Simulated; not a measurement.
# MgSnO3 (model cell, started as cubic perovskite with Sn in the octahedra): phonon inputs changed

Aim: a phonon run on MgSnO3 (model cell, started as cubic perovskite with Sn in the octahedra) at the usual settings, then tests of other inputs against it.

Program: an electronic-structure code. Level of theory: DFT PBEsol, scalar-relativistic, plane waves, PAW; PAW set soft_1. Results are calculated unless marked as measured.

The structure was built from a prototype and need not be the compound's stable phase.

**1. Set-up**

Symmetry: Pm-3m, No. 221, cubic system. The conventional cell has a = 3.986 Å, b = 3.986 Å, c = 3.986 Å, α = 90.00°, β = 90.00°, γ = 90.00°. Nearest to Mg lie 12 O at 2.82 Å. Nearest to Sn lie 6 O at 1.99 Å. Nearest to O lie 2 Sn at 1.99 Å. Farther neighbours and most contacts between anions are not listed.

**2. Linear response at the zone centre**

The cell comes from relaxations at this level that are not shown. The zone centre comes first: it holds the modes that light can see, as far as symmetry allows. The response to a homogeneous field gives the Born charges and the dielectric tensor.

Input file input.yaml:

```yaml
crystal:
  lattice:
    - [3.9858775945, 0.0, 0.0]
    - [0.0, 3.9858775945, 0.0]
    - [0.0, 0.0, 3.9858775945]
  atoms:
    - { symbol: Mg, position: [0.0, 0.0, 0.0] }
    - { symbol: Sn, position: [0.5, 0.5, 0.5] }
    - { symbol: O, position: [0.5, 0.5, 0.0] }
    - { symbol: O, position: [0.5, 0.0, 0.5] }
    - { symbol: O, position: [0.0, 0.5, 0.5] }
kpoints:
  mp_grid: { grid: [12, 12, 12] }
hamiltonian:
  xc: pbesol
  pseudopotentials: { kind: paw, paw: { folder: soft_1 }, xc_functional: pbe }
scf:
  occupations: { method: fixed }
output:
  eigenvalues: true
phonons:
  method: dfpt
  dielectric: true
  rigid_motions: translations
```

Started as:

```sh
> dft run input.yaml --threads 8 --pin off --max-ram 16384MiB --backend cpu --events-out ev --progress --plain --runs-dir out
```

Numbers of over 12 decimals in the logs are rounded to 6 here.

Log:

```text
Engine: dft, aarch64-unknown-linux-gnu
Pseudopotentials: kind: paw
Pseudopotential: Mg, paw, valence charge 10, recommended cutoff 420 eV (normal), soft_1/Mg.paw
Pseudopotential: Sn, paw, valence charge 14, recommended cutoff 420 eV (normal), soft_1/Sn.paw
Pseudopotential: O, paw, valence charge 6, recommended cutoff 420 eV (normal), soft_1/O.paw
Functional definition: PBEsol
  exchange = pbesol_x
  correlation = pbesol_c
Crystal: 5 atoms, lattice volume = 63.325 Å³
Basis set: ecut = 420 eV, 1237 PW (Γ), exchange–correlation on 54×54×54 points (8 copies of the dense FFT grid, shifted against one another)
Bands: 26, of which v1, the nominal top of the filled ones, is band 21 counted from 1 (20 counted from 0)
Symmetry: 48 space group operations
k-points: 518 of 1728 (irreducible under 2 space group operations, time reversal used)
Non-local potential: Mg, projectors of the file, l = 0: 3, l = 1: 2, l = 2: 1
Non-local potential: Sn, projectors of the file, l = 0: 2, l = 1: 2, l = 2: 2, l = 3: 1
Non-local potential: O, projectors of the file, l = 0: 2, l = 1: 2, l = 2: 1
PAW form: soft (Blöchl's): semilocal exchange-correlation on the pseudo side does not see the compensation charge
PAW frozen core: Mg, regenerated for the run's functional, and the local potential with it (the file was generated under x = pbe(κ = 0.804, μ = 0.219515), c = pbe(β = 0.066725))
PAW frozen core: Sn, regenerated for the run's functional, and the local potential with it (the file was generated under x = pbe(κ = 0.804, μ = 0.219515), c = pbe(β = 0.066725))
PAW frozen core: O, regenerated for the run's functional, and the local potential with it (the file was generated under x = pbe(κ = 0.804, μ = 0.219515), c = pbe(β = 0.066725))
PAW one-centre angular grid: Mg, 110 points (default); XC on 64 Gauss nodes
PAW one-centre angular grid: Sn, 590 points (default); XC on 64 Gauss nodes
PAW one-centre angular grid: O, 110 points (default); XC on 64 Gauss nodes
Initial density: superposition of atomic densities (chi_scale 0.1, normalization cell, long waves kept (reshape's long-wave potential 0.02 eV rms))
Initial wavefunctions: pseudopotential atomic-orbital guess
Functional: x = pbesol(κ = 0.804, μ = 0.123457), c = pbesol(β = 0.046)
SCF iter   1: F=—  HF=-9544.735893 eV  |F-HF|=—  |Δ(HF+E_count)|=         —  Δρ=6.62e-2  dr2=2.04e0  ethr=3.10e-3  ⟨swp⟩=4.4  Hψ=58258  notcnv=0  defer=1511
preconditioner: auto → Resta (q_TF=auto, 2.548 Å⁻¹)  ε∞=3.4  [insulator: Δε(μ)=1.338 eV  Ē_g=17.431 eV  n_scr=18 (ndim 8)  ℏωp=27.2 eV  f_vac=0.000  ε∞_Penn≈3.4]
SCF iter   2: F=—  HF=-9544.437799 eV  |F-HF|=—  |Δ(HF+E_count)|=   2.98e-1  Δρ=3.40e-2  dr2=3.93e-1  ethr=3.10e-3  ⟨swp⟩=3.0  Hψ=29094  notcnv=0  defer=1476
SCF iter   3: F=—  HF=-9544.444295 eV  |F-HF|=—  |Δ(HF+E_count)|=   6.50e-3  Δρ=1.05e-2  dr2=7.51e-2  ethr=9.35e-4  ⟨swp⟩=2.3  Hψ=23436  notcnv=0  defer=1531
SCF iter   4: F=—  HF=-9544.443783 eV  |F-HF|=—  |Δ(HF+E_count)|=   5.12e-4  Δρ=2.11e-3  dr2=2.34e-3  ethr=1.79e-4  ⟨swp⟩=2.0  Hψ=18328  notcnv=0  defer=1534
SCF iter   5: F=—  HF=-9544.445055 eV  |F-HF|=—  |Δ(HF+E_count)|=   1.27e-3  Δρ=6.33e-4  dr2=3.32e-4  ethr=5.56e-6  ⟨swp⟩=2.4  Hψ=19898  notcnv=0  defer=1534
SCF iter   6: F=—  HF=-9544.445060 eV  |F-HF|=—  |Δ(HF+E_count)|=   4.97e-6  Δρ=1.19e-4  dr2=6.24e-6  ethr=7.91e-7  ⟨swp⟩=2.0  Hψ=18760  notcnv=0  defer=1534
SCF iter   7: F=—  HF=-9544.445063 eV  |F-HF|=—  |Δ(HF+E_count)|=   3.41e-6  Δρ=2.08e-5  dr2=2.21e-7  ethr=1.49e-8  ⟨swp⟩=2.3  Hψ=20555  notcnv=0  defer=524
SCF iter   8: F=—  HF=-9544.445063 eV  |F-HF|=—  |Δ(HF+E_count)|=   1.16e-7  Δρ=2.69e-6  dr2=3.27e-9  ethr=5.27e-10  ⟨swp⟩=2.1  Hψ=23799  notcnv=0  defer=524
SCF iter   9: F=—  HF=-9544.445063 eV  |F-HF|=—  |Δ(HF+E_count)|=  9.59e-10  Δρ=7.86e-7  dr2=3.69e-10  ethr=7.80e-12  ⟨swp⟩=2.0  Hψ=23045  notcnv=0  defer=524
SCF iter  10: F=-9544.445063 eV  HF=-9544.445063 eV  |F-HF|=3.64e-12  |Δ(HF+E_count)|=  9.64e-11  Δρ=1.96e-7  dr2=2.31e-11  ethr=1.00e-12  ⟨swp⟩=12.8  Hψ=87155  notcnv=0
SCF 1 converged in 10 iterations: F = -9544.445063 eV  dr2 = 2.31e-11
  greatest PAW one-centre occupation: 1.000 electrons in one spin orbital (limit 2), on the Mg atom at site 0 (counted from 0), in its partial waves of l = 0
DFPT response loops at Γ: preconditioner auto → Resta (q_TF=auto, 2.548 Å⁻¹)  ε∞=7.9 (no band partly filled); β = 1.00, the filter's whole step (`scf.mixing.beta` (0.50) is not read by the response loops at its default; to damp them type it under 1.00, their step now; it binds the ground state too); Broyden in place of MSR1
── the response to a field inside a basis, on 12×12×12 k-points: an SCF that follows is theirs, and a resumed run solves both again ──
Bands: 22, of which v1, the nominal top of the filled ones, is band 21 counted from 1 (20 counted from 0)
k-points: 56 of 1728
Initial density: handed on by an earlier stage of this run
Initial wavefunctions: pseudopotential atomic-orbital guess (no wavefunctions were taken with the density)
Eigensolver: Dense (56 Hₖ)
SCF iter   1: F=—  HF=-9544.419081 eV  |F-HF|=—  |Δ(HF+E_count)|=         —  Δρ=3.09e-4  dr2=1.26e-5  ethr=1.00e-1
preconditioner: auto → Resta (q_TF=auto, 2.548 Å⁻¹)  ε∞=4.8  [insulator: Δε(μ)=1.193 eV  Ē_g=13.880 eV  n_scr=18 (ndim 8)  ℏωp=27.2 eV  f_vac=0.000  ε∞_Penn≈4.8]
SCF iter   2: F=—  HF=-9544.419081 eV  |F-HF|=—  |Δ(HF+E_count)|=   7.05e-7  Δρ=1.32e-4  dr2=3.61e-6  ethr=3.01e-8
SCF iter   3: F=—  HF=-9544.419082 eV  |F-HF|=—  |Δ(HF+E_count)|=   6.43e-7  Δρ=5.13e-5  dr2=4.10e-7  ethr=8.60e-9
SCF iter   4: F=-9544.419082 eV  HF=-9544.419082 eV  |F-HF|=2.21e-9  |Δ(HF+E_count)|=   8.63e-8  Δρ=3.65e-6  dr2=5.14e-9  ethr=9.75e-10
SCF 1 converged in 4 iterations: F = -9544.419082 eV  dr2 = 5.14e-9
DFPT response loops at Γ: preconditioner auto → Resta (q_TF=auto, 2.548 Å⁻¹)  ε∞=7.1 (no band partly filled); β = 1.00, the filter's whole step (`scf.mixing.beta` (0.50) is not read by the response loops at its default; to damp them type it under 1.00, their step now; it binds the ground state too); Broyden in place of MSR1
SCF converged after 10 iterations
Free energy (F): -9544.445063 eV
Harris-Foulkes:  -9544.445063 eV  (|F-HF|=3.64e-12)
Internal energy: -9544.445063 eV  (E = F + TS)
E sigma→0 (E₀):  -9544.445063 eV
Fermi energy:    7.770894 eV
--- Per-component energies (eV) ---
  E_band       = -427.224231
  E_kinetic    = 747.495433
  E_local      = -3613.334470  (includes V_loc(G=0)·N_el)
  E_nonlocal   = 502.095621
  E_hartree    = 1414.811657
  E_xc         = -362.253768
  E_vxc        = -386.009635  (∫ρ·V_xc dr)
  E_paw        = -5064.152257  (= ΣΔE_a)
  E_vpaw       = -507.096895  (= ΣTr[D̂ρ^β])
  E_aug_tail   = 0.002413  (compensation charges beyond the density's cutoff)
  E_ewald      = -3169.559258
  E_core_change = 0.449566  (= ΣΔE_core)
  E_smearing   = -0.000000  (= −TS)
  E_closure    = 0.000000  (closes the sum)
  Σ components = -9544.445063   (vs F -9544.445063, Δ=0.00e0)
--- Band table (eV; the first three rows and the last of 518) ---
  k-point 0: bands = [... 17 lower, 6.5373, 6.6502, 6.6502, 6.6502, 8.7445, 10.3816, 16.7264, 16.7264, ... 1 higher]
  k-point 1: bands = [... 17 lower, 6.5257, 6.6158, 6.6370, 6.6370, 9.0060, 10.5674, 16.4230, 16.8410, ... 1 higher]
  k-point 2: bands = [... 17 lower, 6.4734, 6.5247, 6.6201, 6.6201, 9.5782, 11.1054, 15.8278, 17.1628, ... 1 higher]
  k-point 517: bands = [... 17 lower, 7.1930, 7.7709, 7.7709, 7.7709, 10.4172, 15.2963, 15.2963, 15.2963, ... 1 higher]
--- Phonons (Γ-DFPT): 4 representative perturbations + reference, on 518 of 1728 k-points (Σ response iterations 14) ---
  k mesh reduced under 2 symmetry operations, with k and −k counted as one. Each operation leaves every solved perturbation unchanged. A smaller set is not considered because the run solves the response to a homogeneous field
  ASR residual: 1.295e-4 → 0.000e0 eV/Å²; symmetrization residual: 3.659e-6 eV/Å²
  ASR residual per site (eV/Å²): 1.06e-4 1.29e-4 8.99e-5 8.99e-5 8.99e-5
  Γ frequencies (cm⁻¹): -249.28 -249.28 -249.28 -189.03 -189.03 -189.03 0.00 0.00 0.00 230.33 230.33 230.33 777.94 777.94 777.94
  ε∞ (high-frequency dielectric tensor):
        4.292278    -0.000000     0.000000
       -0.000000     4.292278     0.000000
        0.000000     0.000000     4.292278
  softest optical mode at Γ: -249.28 cm⁻¹; the repairs (sum rule, projections) moved no ω² at Γ by more than (1.57 cm⁻¹)²
  Born effective charges Z* (e; rows j = field, columns β = displacement):
    site 0:
         2.65986   -0.00000    0.00000
         0.00000    2.65986    0.00000
        -0.00000    0.00000    2.65986
    site 1:
         3.96912   -0.00000   -0.00000
        -0.00000    3.96912    0.00000
        -0.00000    0.00000    3.96912
    site 2:
        -1.74054    0.00000   -0.00000
        -0.00000   -1.74054    0.00000
        -0.00000    0.00000   -3.14790
    site 3:
        -1.74054    0.00000   -0.00000
         0.00000   -3.14790    0.00000
        -0.00000    0.00000   -1.74054
    site 4:
        -3.14790   -0.00000   -0.00000
        -0.00000   -1.74054    0.00000
         0.00000    0.00000   -1.74054
  Z* charge neutrality: 3.833e-3 e pre-enforcement
  solved inside a basis spanned on kpoints, on 12×12×12 k-points, its susceptibility summed on 16×16×16: ε∞ is read to err by 1.3e-2, Z* by 1.6e-2 e (field_mesh: kpoints solves on kpoints); Z* is corrected for what the basis lacks
  optical modes at Γ without the LO–TO term, one row a degenerate level:
      ω (cm⁻¹)  modes    IR ((D/Å)²/amu)
       -249.28      3            50.7783
       -189.03      3             0.0000
        230.33      3             6.9252
        777.94      3            40.7077
  optical modes at Γ + LO–TO along q̂ = [1.0000, 0.0000, 0.0000]:
      ω (cm⁻¹)  modes    IR ((D/Å)²/amu)
       -249.28      2            33.8522
       -189.03      3             0.0000
        129.82      1             3.5983
        230.33      2             4.6168
        315.56      1             9.1934
        777.94      2            27.1385
        858.54      1            20.0121
  optical modes at Γ + LO–TO along q̂ = [0.0000, 1.0000, 0.0000]:
      ω (cm⁻¹)  modes    IR ((D/Å)²/amu)
       -249.28      2            33.8522
       -189.03      3             0.0000
        129.82      1             3.5983
        230.33      2             4.6168
        315.56      1             9.1934
        777.94      2            27.1385
        858.54      1            20.0121
  optical modes at Γ + LO–TO along q̂ = [0.0000, 0.0000, 1.0000]:
      ω (cm⁻¹)  modes    IR ((D/Å)²/amu)
       -249.28      2            33.8522
       -189.03      3             0.0000
        129.82      1             3.5983
        230.33      2             4.6168
        315.56      1             9.1934
        777.94      2            27.1385
        858.54      1            20.0121
```

The job ended after 1.7 min (8 threads of Arm Neoverse V2, shared host; peak memory 3.2 GiB).

In the SCF lines HF is the Harris–Foulkes energy and dr2 the Hartree energy of the density residual, in eV; the loop may stop once dr2 is under the threshold and the program's other checks hold. Hψ counts applications of the Hamiltonian.

This step gave:

| Item | Value |
| --- | --- |
| gap on the k-mesh | 0.9736 eV |
| volume per atom | 12.66 Å³ |
| sum-rule residual before enforcement | 1.29e-4 eV/Å² |
| miss of the charge sum rule | 0.003833 e |
| estimated error of the dielectric tensor | 0.01258 |
| estimated error of the Born charges | 0.01591 e |
| point group | m-3m |
| highest optical mode at the zone centre (no LO-TO term) | 777.9 cm⁻¹ |
| lowest optical zone-centre mode | -249.3 cm⁻¹ |
| mean high-frequency dielectric constant | 4.292 |
| largest Born charge (third of the trace) | 3.969 e |
| top of the zone-centre spectrum with the field | 858.5 cm⁻¹ |

Without the LO-TO term. Patterns of degenerate modes are one choice out of their space. Modes at Γ, with each element's share of the kinetic energy (negative means imaginary):

| mode | frequency (cm⁻¹) | symmetry | Mg % | Sn % | O % |
| --- | --- | --- | --- | --- | --- |
| 1 | -249.3 | T1u | 63 | 0 | 37 |
| 2 | -249.3 | T1u | 63 | 0 | 37 |
| 3 | -249.3 | T1u | 63 | 0 | 37 |
| 4 | -189.0 | T2u | 0 | 0 | 100 |
| 5 | -189.0 | T2u | 0 | 0 | 100 |
| 6 | -189.0 | T2u | 0 | 0 | 100 |
| 7 | 0.0 | acoustic | 13 | 62 | 25 |
| 8 | 0.0 | acoustic | 13 | 62 | 25 |
| 9 | 0.0 | acoustic | 13 | 62 | 25 |
| 10 | 230.3 | T1u | 24 | 31 | 45 |
| 11 | 230.3 | T1u | 24 | 31 | 45 |
| 12 | 230.3 | T1u | 24 | 31 | 45 |
| 13 | 777.9 | T1u | 0 | 7 | 93 |
| 14 | 777.9 | T1u | 0 | 7 | 93 |
| 15 | 777.9 | T1u | 0 | 7 | 93 |

Displacements in mode 3 (-249.3 cm⁻¹), the largest set to 1:
```
Mg1 -0.09  0.20  1.00
Sn2  0.00  0.00 -0.01
O3   0.06 -0.13 -0.13
O4   0.06 -0.03 -0.66
O5   0.01 -0.13 -0.66
```

Displacements in mode 11 (230.3 cm⁻¹), the largest set to 1:
```
Mg1 -0.06 -0.84  0.12
Sn2  0.03  0.43 -0.06
O3  -0.07 -1.00 -0.01
O4  -0.07  0.09  0.15
O5   0.01 -1.00  0.15
```

Before it was imposed, the acoustic sum rule was missed by 1.3e-4 eV/Å² and the charge sum rule by 0.0038 e. Small misses are needed for a sound result but don't prove that mesh and cutoff are converged. The lowest optical mode is imaginary, 249.3i cm⁻¹, so the energy falls along it.

(Part 1 of 2 ends here.)

[Logs are printed without paths, hosts, clocks, repeated set-up lines and the standing remarks that a program may print on its own settings, such as how far it seeks lower states.]

[Hosts, paths, dates, database ids (printed as entryN), source tags and the programs' standing remarks are cut or masked in the printed files.]
